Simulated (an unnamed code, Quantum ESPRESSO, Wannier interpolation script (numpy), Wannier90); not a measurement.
# 2H MnS2 monolayer: intrinsic Hall effects, part 2 of 3

Wanted: a Wannier model of 2H MnS2 monolayer with spin–orbit coupling, checked against the run, and its Hall response.

Quantum ESPRESSO and Wannier90; PBE, plane waves, spinors with spin–orbit coupling; Wannier interpolation.

So far. Step 4 (Self-consistent run): The largest moment ends at 1.1 μB, far under the largest typed one.

### Step 8. Wannier90

Level of this step: PBE plane-wave DFT on spinors with spin-orbit coupling, PseudoDojo norm-conserving fully relativistic potentials; Wannier functions (Wannier90).

The subspace is chosen for smoothness across the zone with the frozen states kept; with no localisation steps the functions are the projections of the trial orbitals on that subspace.

w.win reads:

```
num_wann = 28
num_bands = 94
exclude_bands = 1-8
dis_win_max = 23.07
dis_froz_max = 3.27
dis_num_iter = 100
dis_conv_tol = 1e-7
dis_mix_ratio = 0.8
num_iter = 0
conv_tol = 1e-6
conv_window = 4
num_print_cycles = 50
guiding_centres = true
spinors = true
spn_formatted = true
write_u_matrices = true
begin projections
f=0.000000,-0.000000,0.500000:s;d
f=0.333333,0.666667,0.587909:s;p
f=0.333333,0.666667,0.412091:s;p
end projections
begin unit_cell_cart
ang
 3.08316260 0.00000000 0.00000000
 -1.54158130 2.67009714 0.00000000
 0.00000000 0.00000000 16.16000000
end unit_cell_cart
begin atoms_frac
Mn 0.00000000 -0.00000000 0.50000000
S 0.33333333 0.66666667 0.58790921
S 0.33333333 0.66666667 0.41209079
end atoms_frac
mp_grid = 5 5 1
begin kpoints
 0.0000000000 0.0000000000 0.0000000000
 0.0000000000 0.2000000000 0.0000000000
 0.0000000000 0.4000000000 0.0000000000
 ... (the rest of the uniform mesh)
end kpoints
```

The run is started by

```console
$ OMP_NUM_THREADS=1 mpirun -n 4 wannier90.x w > wannier90.out
```

Output:

```text
[excerpt: banners, tables of k-points and intermediate centres left out]
                                    SYSTEM
                                    ------
                              Lattice Vectors (Ang)
                    a_1     3.083163   0.000000   0.000000
                    a_2    -1.541581   2.670097   0.000000
                    a_3     0.000000   0.000000  16.160000
                   Unit Cell Volume:     133.03467  (Ang^3)
                        Reciprocal-Space Vectors (Ang^-1)
                    b_1     2.037903   1.176584  -0.000000
                    b_2     0.000000   2.353167   0.000000
                    b_3     0.000000  -0.000000   0.388811
 *----------------------------------------------------------------------------*
 |   Site       Fractional Coordinate          Cartesian Coordinate (Ang)     |
 +----------------------------------------------------------------------------+
 | mn   1   0.00000   0.00000   0.50000   |    0.00000   0.00000   8.08000    |
 | s    1   0.33333   0.66667   0.58791   |   -0.00000   1.78006   9.50061    |
 | s    2   0.33333   0.66667   0.41209   |   -0.00000   1.78006   6.65939    |
 *----------------------------------------------------------------------------*
                                ------------
[... cut ...]
  WF centre and spread   10  ( -0.000275, -0.041202,  8.080000 )     0.81316418
  WF centre and spread   11  ( -0.000349,  0.032638,  8.080000 )     0.71540977
  WF centre and spread   12  ( -0.001060,  0.042067,  8.080000 )     0.81505939
  WF centre and spread   13  ( -0.000392,  1.780291,  9.470707 )     1.06694570
  WF centre and spread   14  ( -0.000736,  1.780490,  9.470584 )     1.07138347
  WF centre and spread   15  ( -0.002107,  1.781282,  9.514819 )     1.59874312
  WF centre and spread   16  ( -0.004114,  1.782441,  9.521772 )     1.59912785
  WF centre and spread   17  ( -0.001556,  1.785486,  9.462941 )     1.51062379
  WF centre and spread   18  ( -0.002762,  1.787774,  9.471173 )     1.50490078
  WF centre and spread   19  ( -0.000557,  1.775723,  9.466138 )     1.50384506
  WF centre and spread   20  ( -0.000930,  1.774256,  9.476992 )     1.49229357
  WF centre and spread   21  ( -0.000392,  1.780291,  6.689292 )     1.06694366
  WF centre and spread   22  ( -0.000736,  1.780490,  6.689416 )     1.07138027
  WF centre and spread   23  ( -0.002107,  1.781282,  6.645181 )     1.59874006
  WF centre and spread   24  ( -0.004115,  1.782441,  6.638227 )     1.59912295
  WF centre and spread   25  ( -0.001556,  1.785485,  6.697057 )     1.51062017
  WF centre and spread   26  ( -0.002762,  1.787773,  6.688825 )     1.50489536
  WF centre and spread   27  ( -0.000557,  1.775724,  6.693860 )     1.50384132
  WF centre and spread   28  ( -0.000930,  1.774258,  6.683005 )     1.49228784
  Sum of centres and spreads ( -0.157695, 28.571732,226.239960 )    34.79026986
         Spreads (Ang^2)       Omega I      =    25.307673829
        ================       Omega D      =     0.057426480
                               Omega OD     =     9.425169467
    Final Spread (Ang^2)       Omega Total  =    34.790269775
 Writing checkpoint file w.chk... done
 *---------------------------------------------------------------------------*
 |                               PLOTTING                                    |
 *---------------------------------------------------------------------------*
 *===========================================================================*
 *===========================================================================*
 All done: wannier90 exiting
```

Wannier90's subspace iteration was stopped at its cap, which is common practice; the check of the interpolation is the first test of the model.

This step gave:

```
gauge-invariant spread : 25.31 Å²
diagonal spread        : 0.05743 Å²
off-diagonal spread    : 9.425 Å²
total spread           : 34.79 Å²
```

### Step 9. Check of the interpolation

Before any sum the model is held against the path.

w.win reads:

```
(the same file with)
geninterp = true
```

The run is started by

```console
$ OMP_NUM_THREADS=1 postw90.x w > geninterp.out
```

Output:

```text
[excerpt: banners, tables of k-points and intermediate centres left out]
                                    SYSTEM
                                    ------
                              Lattice Vectors (Ang)
                    a_1     3.083163   0.000000   0.000000
                    a_2    -1.541581   2.670097   0.000000
                    a_3     0.000000   0.000000  16.160000
                   Unit Cell Volume:     133.03467  (Ang^3)
                        Reciprocal-Space Vectors (Ang^-1)
                    b_1     2.037903   1.176584  -0.000000
                    b_2     0.000000   2.353167   0.000000
                    b_3     0.000000  -0.000000   0.388811
 *----------------------------------------------------------------------------*
 |   Site       Fractional Coordinate          Cartesian Coordinate (Ang)     |
 +----------------------------------------------------------------------------+
 | mn   1   0.00000   0.00000   0.50000   |    0.00000   0.00000   8.08000    |
 | s    1   0.33333   0.66667   0.58791   |   -0.00000   1.78006   9.50061    |
 | s    2   0.33333   0.66667   0.41209   |   -0.00000   1.78006   6.65939    |
 *----------------------------------------------------------------------------*
 *-------------------------------- POSTW90 -----------------------------------*
 |  Number of Wannier Functions               :                28             |
 |  Number of electrons per state             :                 1             |
 |  Scissor shift applied to conduction bands :             0.000             |
 |  Number of valence bands                   :       not defined             |
 |  Fermi energy (eV)                         :             0.000             |
 |  Output verbosity (1=low, 5=high)          :                 1             |
[... cut ...]
 *----------------------------------------------------------------------------*
 *----------------------------------------------------------------------------*
 *------------------------Generic Band Interpolation--------------------------*
 |  Compute Properties at given k-points      :                 T             |
 |  Calculate band gradients                  :                 F             |
 |  Write data into a single file             :                 T             |
 *----------------------------------------------------------------------------*
 *---------------------------------- K-MESH ----------------------------------*
 +----------------------------------------------------------------------------+
 |                    Distance to Nearest-Neighbour Shells                    |
 |                    ------------------------------------                    |
 |          Shell             Distance (Ang^-1)          Multiplicity         |
 |          -----             -----------------          ------------         |
 +----------------------------------------------------------------------------+
 | The b-vectors are chosen automatically                                     |
 | The following shells are used:                       1,  2                 |
 +----------------------------------------------------------------------------+
 |                        Shell   # Nearest-Neighbours                        |
 |                        -----   --------------------                        |
 |                          1               2                                 |
 |                          2               6                                 |
 +----------------------------------------------------------------------------+
 | Completeness relation is fully satisfied [Eq. (B1), PRB 56, 12847 (1997)]  |
 +----------------------------------------------------------------------------+
 |                  b_k Vectors (Ang^-1) and Weights (Ang^2)                  |
 |                  ----------------------------------------                  |
 |            No.         b_k(x)      b_k(y)      b_k(z)        w_b           |
 |            ---        --------------------------------     --------        |
 +----------------------------------------------------------------------------+
 |                           b_k Directions (Ang^-1)                          |
 |                           -----------------------                          |
 |            No.           x           y           z                         |
 |            ---        --------------------------------                     |
 +----------------------------------------------------------------------------+
 Reading restart information from file w.chk :
 written on   at 23:19:33 ... done
 *---------------------------------------------------------------------------*
 |                      Generic Band Interpolation routines                  |
 *---------------------------------------------------------------------------*
 |                                All done.                                  |
 *---------------------------------------------------------------------------*
 *===========================================================================*
 *===========================================================================*
 All done: postw90 exiting
```

Wannier model against the run's bands. Electronic bands along the path, in eV, zero at the Fermi level; # counts the bands kept:

```csv
point,#12,#13,#14,#15,#16,#17,#18,#19
Γ,-1.82,-1.38,-0.18,1.74,1.81,1.85,1.88,1.91
halfway,-1.81,-1.77,-0.76,0.15,0.67,0.96,1.18,1.31
M,-1.83,-1.81,-0.97,-0.42,-0.35,0.69,1.04,2.00
halfway,-2.05,-1.66,-0.71,-0.68,0.09,0.71,1.28,1.34
K,-2.15,-1.47,-0.98,-0.44,0.31,0.51,0.80,1.40
halfway,-1.59,-1.57,-0.84,0.10,0.13,0.76,1.01,1.19
Γ,-1.82,-1.38,-0.18,1.74,1.81,1.85,1.88,1.91
```

The same for DFT:

```
point    #12    #13    #14    #15    #16   #17   #18   #19
    Γ  -1.82  -1.38  -0.18   1.74   1.81  1.85  1.88  1.91
    M  -1.87  -1.82  -1.03  -0.44  -0.35  0.68  1.05  2.04
    K  -2.15  -1.46  -0.99  -0.43   0.41  0.50  0.86  1.46
    Γ  -1.82  -1.38  -0.18   1.74   1.81  1.85  1.88  1.91
```

Read from the output:

```
miss along the path near the Fermi energy, r.m.s.  : 0.0229 eV
miss along the path near the Fermi energy, largest : 0.1023 eV
```

### Step 10. Hall conductivity by postw90

postw90 sums the same curvature point by point at zero temperature, here on a coarse mesh as a check of size and sign.

w.win reads:

```
(the same file with)
berry = true
berry_task = ahc
berry_kmesh = 60 60 1
berry_curv_adpt_kmesh = 3
berry_curv_adpt_kmesh_thresh = 100
fermi_energy_min = -0.7263
fermi_energy_max = 1.2737
fermi_energy_step = 0.1
```

The run is started by

```console
$ OMP_NUM_THREADS=1 mpirun -n 4 postw90.x w > ahc.out
```

Output:

```text
[excerpt: banners, tables of k-points and intermediate centres left out]
                                    SYSTEM
                                    ------
                              Lattice Vectors (Ang)
                    a_1     3.083163   0.000000   0.000000
                    a_2    -1.541581   2.670097   0.000000
                    a_3     0.000000   0.000000  16.160000
                   Unit Cell Volume:     133.03467  (Ang^3)
                        Reciprocal-Space Vectors (Ang^-1)
                    b_1     2.037903   1.176584  -0.000000
                    b_2     0.000000   2.353167   0.000000
                    b_3     0.000000  -0.000000   0.388811
 *----------------------------------------------------------------------------*
 |   Site       Fractional Coordinate          Cartesian Coordinate (Ang)     |
 +----------------------------------------------------------------------------+
 | mn   1   0.00000   0.00000   0.50000   |    0.00000   0.00000   8.08000    |
 | s    1   0.33333   0.66667   0.58791   |   -0.00000   1.78006   9.50061    |
 | s    2   0.33333   0.66667   0.41209   |   -0.00000   1.78006   6.65939    |
 *----------------------------------------------------------------------------*
 *-------------------------------- POSTW90 -----------------------------------*
 |  Number of Wannier Functions               :                28             |
 |  Number of electrons per state             :                 1             |
 |  Scissor shift applied to conduction bands :             0.000             |
 |  Number of valence bands                   :       not defined             |
 |  Fermi energy     :      21 steps from   -0.726 to    1.274 eV             |
 |  Output verbosity (1=low, 5=high)          :                 1             |
[... cut ...]
 ==========     0.0000    -0.0000    15.2183
 Fermi energy (ev):    0.2737
  Points triggering refinement:    0( 0.00%)
 AHC (S/cm)       x          y          z
 ==========     0.0000    -0.0000   -56.4031
 Fermi energy (ev):    0.3737
  Points triggering refinement:    7( 0.19%)
 AHC (S/cm)       x          y          z
 ==========     0.0000    -0.0000  -117.8662
 Fermi energy (ev):    0.4737
  Points triggering refinement:    0( 0.00%)
 AHC (S/cm)       x          y          z
 ==========     0.0000    -0.0000   -45.3031
 Fermi energy (ev):    0.5737
  Points triggering refinement:    0( 0.00%)
 AHC (S/cm)       x          y          z
 ==========     0.0000    -0.0000   -27.8335
 Fermi energy (ev):    0.6737
  Points triggering refinement:    0( 0.00%)
 AHC (S/cm)       x          y          z
 ==========     0.0000    -0.0000   -18.6492
 Fermi energy (ev):    0.7737
  Points triggering refinement:    0( 0.00%)
 AHC (S/cm)       x          y          z
 ==========     0.0000    -0.0000   -13.2057
 Fermi energy (ev):    0.8737
  Points triggering refinement:    0( 0.00%)
 AHC (S/cm)       x          y          z
 ==========     0.0000    -0.0000    -9.9442
 Fermi energy (ev):    0.9737
  Points triggering refinement:    0( 0.00%)
 AHC (S/cm)       x          y          z
 ==========    -0.0000     0.0000    -5.4835
 Fermi energy (ev):    1.0737
  Points triggering refinement:    0( 0.00%)
 AHC (S/cm)       x          y          z
 ==========     0.0000     0.0000   -40.7109
 Fermi energy (ev):    1.1737
  Points triggering refinement:    2( 0.06%)
 AHC (S/cm)       x          y          z
 ==========    -0.0000     0.0000   -39.5975
 Fermi energy (ev):    1.2737
  Points triggering refinement:    0( 0.00%)
 AHC (S/cm)       x          y          z
 ==========    -0.0000     0.0000    19.7070
 *===========================================================================*
 *===========================================================================*
 All done: postw90 exiting
```

T = 0 K, mesh [60, 60, 1]. Table of anomalous Hall conductivity, xy by shift of the Fermi energy, zero at the Fermi energy typed for the model:

```csv
shift of the Fermi energy (eV),"anomalous Hall conductivity, xy (e²/h)"
-1.000,-0.034
-0.900,-0.057
-0.800,-0.063
-0.700,-0.059
-0.600,-0.071
-0.500,-0.059
-0.400,0.287
-0.300,0.846
-0.200,0.427
-0.100,0.063
0.000,-0.235
0.100,-0.492
0.200,-0.189
0.300,-0.116
0.400,-0.078
0.500,-0.055
0.600,-0.041
0.700,-0.023
0.800,-0.17
0.900,-0.165
1.000,0.082
```

The scan is centred on the Fermi energy typed for the model. At zero temperature and on this coarse mesh it is a rough check: at zero shift it gives -0.235 against -0.284 from the script's dense sum, whose Fermi energy is moved by +28 meV.

(Continued in part 3 of 3.)

[Logs and program files are shortened in this print: banners, set-up blocks, solver, clock and traceback lines can be left out without a mark of their own.]

[Logs are printed without paths, hosts, clocks, repeated set-up lines and the standing remarks that a program may print on its own settings, such as how far it seeks lower states.]

[Hosts, paths, dates, database ids (printed as entryN), source tags and the programs' standing remarks are cut or masked in the printed files.]

[Where a cell is said to come from a database of computed structures, the database is the Materials Project.]

[Lattice constants of own cells that a recipe calls measured were typed without a cited source.]

[This study's Quantum ESPRESSO runs used version 7.5.]
